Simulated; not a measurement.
# As_Si in SiC (F-43m), charge +1

One charge state (+1) of a substitutional impurity in SiC (F-43m), run in a cell of 54 host atoms with 1 Si taken out and 1 As put in.

Method: plane-wave PAW DFT, r2SCAN, HSE06 and PBE0; relaxation and single points of a defect supercell at fixed charge in a uniform background.

This is a report of a sequence of runs, with most program output left out.

In doubt: a hybrid run on one k-point (step 3), which bears on gaps, levels and energies.

## Step 1: Starting point

The cell holds 54 atoms: 26 Si, 27 C and 1 As. Cell: a = 9.242 Å, b = 9.242 Å, c = 9.242 Å, α = 60.0°, β = 60.0°, γ = 60.0°. It derives from SiC (space group F-43m). Nearest the centre at fractional (0.333, 0.667, 0.667): As35 at 0.00 Å, C30 at 1.89 Å, C36 at 1.89 Å, C34 at 1.89 Å, C18 at 1.89 Å, Si25 at 3.08 Å, Si31 at 3.08 Å, Si23 at 3.08 Å. The cell carries charge +1.

Structure file:

```xyz
54
Lattice="0.0000 6.5349 6.5349 6.5349 0.0000 6.5349 6.5349 6.5349 0.0000" Properties=species:S:1:pos:R:3 pbc="T T T"
Si    0.0000    0.0000    0.0000
C     1.0891    1.0891    1.0891
Si    2.1783    2.1783    0.0000
C     3.2674    3.2674    1.0891
Si    4.3566    4.3566    0.0000
C     5.4457    5.4457    1.0891
Si    2.1783    0.0000    2.1783
C     3.2674    1.0891    3.2674
Si    4.3566    2.1783    2.1783
C     5.4457    3.2674    3.2674
Si    6.5349    4.3566    2.1783
C     7.6240    5.4457    3.2674
Si    4.3566    0.0000    4.3566
C     5.4457    1.0891    5.4457
Si    6.5349    2.1783    4.3566
C     7.6240    3.2674    5.4457
Si    8.7132    4.3566    4.3566
C     9.8023    5.4457    5.4457
Si    0.0000    2.1783    2.1783
C     1.0891    3.2674    3.2674
Si    2.1783    4.3566    2.1783
C     3.2674    5.4457    3.2674
Si    4.3566    6.5349    2.1783
C     5.4457    7.6240    3.2674
Si    2.1783    2.1783    4.3566
C     3.2674    3.2674    5.4457
Si    4.3566    4.3566    4.3566
C     5.4457    5.4457    5.4457
Si    6.5349    6.5349    4.3566
C     7.6240    7.6240    5.4457
Si    4.3566    2.1783    6.5349
C     5.4457    3.2674    7.6240
Si    6.5349    4.3566    6.5349
C     7.6240    5.4457    7.6240
As    8.7132    6.5349    6.5349
C     9.8023    7.6240    7.6240
Si    0.0000    4.3566    4.3566
C     1.0891    5.4457    5.4457
Si    2.1783    6.5349    4.3566
C     3.2674    7.6240    5.4457
Si    4.3566    8.7132    4.3566
C     5.4457    9.8023    5.4457
Si    2.1783    4.3566    6.5349
C     3.2674    5.4457    7.6240
Si    4.3566    6.5349    6.5349
C     5.4457    7.6240    7.6240
Si    6.5349    8.7132    6.5349
C     7.6240    9.8023    7.6240
Si    4.3566    4.3566    8.7132
C     5.4457    5.4457    9.8023
Si    6.5349    6.5349    8.7132
C     7.6240    7.6240    9.8023
Si    8.7132    8.7132    8.7132
C     9.8023    9.8023    9.8023
```

Known beforehand: the electronic dielectric constant, 7.06, and the static one, 10.43, computed on the host (DFPT, PBEsol, on the r2SCAN cell), and a cell off the functional's own equilibrium shifts the ionic part.

The cell's shortest repeat is 9.2 Å.

## Step 2: Geometry, r2SCAN

Each atom starts 0.05 Å or so off its site in a random direction: a symmetric start keeps its symmetry, and would miss off-centre moves and Jahn–Teller distortions. Forces are taken on a 2×2×2 shifted mesh. The cell holds 1 electron fewer than the neutral one, with a uniform background that keeps it neutral on the whole.

The input, qp1.relax/input.yaml:

```yaml
crystal:
  lattice:
    - [0.0, 2.17829624, 2.17829624]
    - [2.17829624, 0.0, 2.17829624]
    - [2.17829624, 2.17829624, 0.0]
  atoms:
    - { symbol: Si, position: [0.0, 0.0, 0.0] }
    - { symbol: C, position: [0.25, 0.25, 0.25] }
  supercell: [3, 3, 3]
  defects: [{ substitution: { at: 34, symbol: As } }]
total_charge: 1
basis:
  ecutwfc: 500
  xc_grid: 2
hamiltonian:
  xc: r2scan
  pseudopotentials: { kind: paw, paw: { folder: soft_1 } }
kpoints:
  mp_grid: { grid: [2, 2, 2], shift: [0.5, 0.5, 0.5] }
scf:
  occupations: { method: fixed }
  max_iter: 100
output:
  forces: true
  charged_corrections:
    epsilon: 7.06
    static_epsilon: 10.43
    defect_position: [0.333333, 0.666667, 0.666667]
relax:
  f_tol: 0.02
  max_steps: 60
  random_displacement: { amplitude: 0.05, seed: 5289 }
checkpoint:
  write: "../qp1.relax.run"
  compress: false
  write_wavefunctions: true
  write_every: 100000
```

The run is started by

```console
> dft run input.yaml --threads 8 --pin off --max-ram 18841MiB --backend cpu --events-out ev --progress --plain --runs-dir out
```

Run time: 67 s. Hardware: 8 threads of Arm Neoverse V2, shared host; peak memory 2.9 GiB; 8.7 min of CPU time.

Step by step:

```tsv
step	energy less that of the first step (eV)	largest force component (eV/Å)
1	0.0000	2.0683
2	-1.3711	1.2731
3	-1.8290	0.0271
4	-1.8290	0.0271
5	-1.8291	0.0341
6	-1.8292	0.0041
7	-1.8292	0.0041
```

The atoms that moved most (Å, from the sites as typed, ahead of the random displacement, the mean shift of all atoms taken out):

```tsv
atom	dx	dy	dz	length
C36	0.023	0.023	0.023	0.040
C30	-0.023	0.022	-0.023	0.039
C18	0.022	-0.023	-0.023	0.039
C34	-0.023	-0.023	0.022	0.039
Si31	0.017	0.017	-0.014	0.028
Si17	-0.014	-0.017	-0.017	0.028
Si23	0.017	-0.014	0.017	0.028
Si29	-0.017	-0.014	-0.017	0.028
```

The largest force component ends at 0.0041 eV/Å, within the tolerance of 0.02 eV/Å. The energy fell by 1.83 eV, counted from the randomly displaced start.

Neighbours of As35 at the end:

```tsv
atom	distance (Å)
C18	1.925
C34	1.926
C30	1.926
C36	1.926
Si53	3.104
Si23	3.104
Si31	3.104
Si5	3.104
Si13	3.104
Si47	3.104
Si25	3.104
Si51	3.104
Si21	3.104
Si17	3.105
Si29	3.105
Si33	3.105
```

## Step 3: Geometry, HSE06

A change of functional changes the forces, most of all where a carrier localises, so the structure is relaxed again under HSE06.

The sampling is now one point at (¼, ¼, ¼).

The input, qp1.hrelax/input.yaml:

```yaml
crystal:
  checkpoint: "../qp1.relax.run"
  host: checkpoint
total_charge: 1
basis:
  ecutwfc: 420
  xc_grid: 2
hamiltonian:
  xc: hse06
  pseudopotentials: { kind: paw, paw: { folder: soft_1 } }
kpoints:
  mp_grid: { grid: [1, 1, 1], shift: [0.25, 0.25, 0.25] }
scf:
  occupations: { method: fixed }
  max_iter: 100
output:
  forces: true
  charged_corrections:
    epsilon: 7.06
    static_epsilon: 10.43
    defect_position: [0.333333, 0.666667, 0.666667]
relax:
  f_tol: 0.03
  max_steps: 40
  escape_saddle: false
checkpoint:
  write: "../qp1.hrelax.run"
  compress: false
  write_wavefunctions: true
  write_every: 100000
```

Elapsed: 75 s, on 8 threads; peak memory 1.3 GiB.

Step by step:

```tsv
step	energy less that of the first step (eV)	largest force component (eV/Å)
1	0.0000	0.1502
2	-0.0084	0.0684
3	-0.0116	0.0137
```

The atoms that moved most (Å):

```tsv
atom	dx	dy	dz	length
C18	-0.007	0.006	0.006	0.011
C30	0.006	-0.007	0.006	0.011
C34	0.006	0.006	-0.007	0.011
C54	0.002	0.004	0.004	0.007
C24	0.004	0.002	0.004	0.007
C32	0.004	0.004	0.002	0.007
Si27	-0.003	-0.003	-0.003	0.005
Si15	-0.003	-0.003	-0.003	0.005
```

The largest force component ends at 0.0137 eV/Å, within the tolerance of 0.03 eV/Å. The energy fell by 0.01 eV.

Neighbours of As35 at the end:

```tsv
atom	distance (Å)
C18	1.916
C30	1.916
C34	1.916
C36	1.924
Si53	3.101
Si23	3.101
Si31	3.101
Si47	3.103
Si51	3.103
Si25	3.103
Si21	3.103
Si13	3.103
Si5	3.103
Si29	3.109
Si33	3.109
Si17	3.109
```

## Step 4: Single point on the relaxed structure

Defect states can disperse in a cell of this size, so the energy is taken again at a 2×2×2 shifted mesh, on the relaxed structure. This run also reports how far each state near the gap is spread.

The sampling is now a 2×2×2 shifted mesh.

The input, qp1.hyb/input.yaml:

```yaml
crystal:
  checkpoint: "../qp1.hrelax.run"
  host: checkpoint
total_charge: 1
basis:
  ecutwfc: 420
  xc_grid: 2
hamiltonian:
  xc: hse06
  pseudopotentials: { kind: paw, paw: { folder: soft_1 } }
kpoints:
  mp_grid: { grid: [2, 2, 2], shift: [0.5, 0.5, 0.5] }
scf:
  occupations: { method: fixed }
  max_iter: 100
output:
  forces: true
  charged_corrections:
    epsilon: 7.06
    static_epsilon: 10.43
    defect_position: [0.333333, 0.666667, 0.666667]
  eigenvalues: true
  eigenstates: { localisation: true }
  populations: true
checkpoint:
  read: "../qp1.hrelax.run"
  write: "../qp1.hyb.run"
  compress: false
  write_wavefunctions: false
  write_every: 100000
```

Run time: 80 s. Hardware: 8 threads; peak memory 4.7 GiB; 9.3 min of CPU time.

Under HSE06 at a 2×2×2 shifted mesh the largest force component on this structure is 0.09 eV/Å.

From eigenstates.tsv, first k-point; energies on the run's zero. The participation number counts the atoms that a state is spread over, of 54; bands count from 0.

```tsv
spin	band	energy (eV)	occupation	participation	largest share on	share
both	107	8.139	2.00	37.1	C6	0.04
both	108	8.306	2.00	39.9	C10	0.04
both	109	8.367	2.00	42.4	C2	0.03
both	110	8.367	2.00	42.4	C28	0.04
both	111	8.931	2.00	40.0	C10	0.04
both	112	8.931	2.00	40.0	C10	0.04
both	113	12.393	0.00	49.1	As35	0.04
both	114	12.444	0.00	49.5	As35	0.03
both	115	12.444	0.00	49.5	As35	0.03
both	116	13.037	0.00	42.6	As35	0.06
both	117	13.229	0.00	50.6	As35	0.03
```

Under HSE06 at the first k-point of a 2×2×2 shifted mesh, the highest filled state is spread over 40 of 54 atoms, and the lowest empty one, 3.46 eV above it, is spread over 49 of 54 atoms.

Löwdin populations of the atoms near the centre, and their excess over far atoms of the same element, which can also hold differences between inequivalent host sites (the log counts sites from 0):

```tsv
atom	distance from the centre (Å)	electrons	excess
As35	0.01	13.781	-
C34	1.91	4.884	-0.063
C30	1.91	4.884	-0.063
C36	1.92	4.882	-0.065
C18	1.93	4.884	-0.063
Si51	3.09	2.956	0.004
Si53	3.09	2.957	0.005
Si47	3.09	2.956	0.004
```

## Step 5: Single point on the relaxed structure, PBE0

PBE0 on the same structure is run to see how far the result rests on the functional.

qp1.hyb2/input.yaml, as its differences from qp1.hyb/input.yaml of step 4:

```diff
@@ -8,3 +8,3 @@
 hamiltonian:
-  xc: hse06
+  xc: pbe0
   pseudopotentials: { kind: paw, paw: { folder: soft_1 } }
@@ -22,7 +22,5 @@
   eigenvalues: true
-  eigenstates: { localisation: true }
-  populations: true
 checkpoint:
   read: "../qp1.hrelax.run"
-  write: "../qp1.hyb.run"
+  write: "../qp1.hyb2.run"
   compress: false
```

Run time: 76 s. Hardware: 8 threads; peak memory 4.7 GiB; 8.9 min of CPU time.

Under PBE0 at a 2×2×2 shifted mesh the largest force component on this structure is 0.09 eV/Å. Filled and empty levels lie 3.57 eV apart.

## Step 6: What came out

| Property | Result |
| --- | --- |
| charge | +1 |
| total moment | none, the run has no spin polarisation |
| energy gained in the first finished relaxation of this state as set up | 1.83 eV, from the randomly displaced start |
| largest displacement from the ideal sites (HSE06) | 0.04 Å, counted against the far atoms |
| neighbours of As35 (HSE06) | C 1.92, C 1.92, C 1.92, C 1.92, Si 3.10, Si 3.10, Si 3.10, Si 3.10, Si 3.10, Si 3.10, Si 3.10, Si 3.10, Si 3.10, Si 3.11 Å |
| move of As35 off its site | 0.01 Å |
| highest filled state at the first k-point | spread over 40 of 54 atoms |
| lowest empty state at the first k-point | 3.46 eV above it, spread over 49 of 54 atoms |

In words: At charge +1 the cell relaxes by 1.83 eV from its start (a figure that depends in part on that start) in its first finished relaxation; after the last one (HSE06) atoms stand up to 0.04 Å from the ideal sites; at the first k-point the highest filled state is spread over 40 of 54 atoms and the lowest empty one lies 3.46 eV above it. The energy fell by 1.829 eV from the randomly displaced start; against the sites as typed, C36 ends farthest off, by 0.04 Å, once the mean shift is taken out. Under HSE06, first to last step the energy falls by 0.012 eV; the largest move, 0.011 Å, is that of C18 and 2 other atoms alike. Limits: the structures are those of HSE06.

[Logs are printed without paths, hosts, clocks, repeated set-up lines and the standing remarks that a program may print on its own settings, such as how far it seeks lower states.]

[Hosts, paths, dates, database ids (printed as entryN), source tags and the programs' standing remarks are cut or masked in the printed files.]

[A defect's name tells the site on which it was built; relaxed atoms can leave that site.]

[For some hosts the program warned that the k-mesh of the response run may be too coarse for force constants and the static dielectric constant; such warnings are not shown here.]
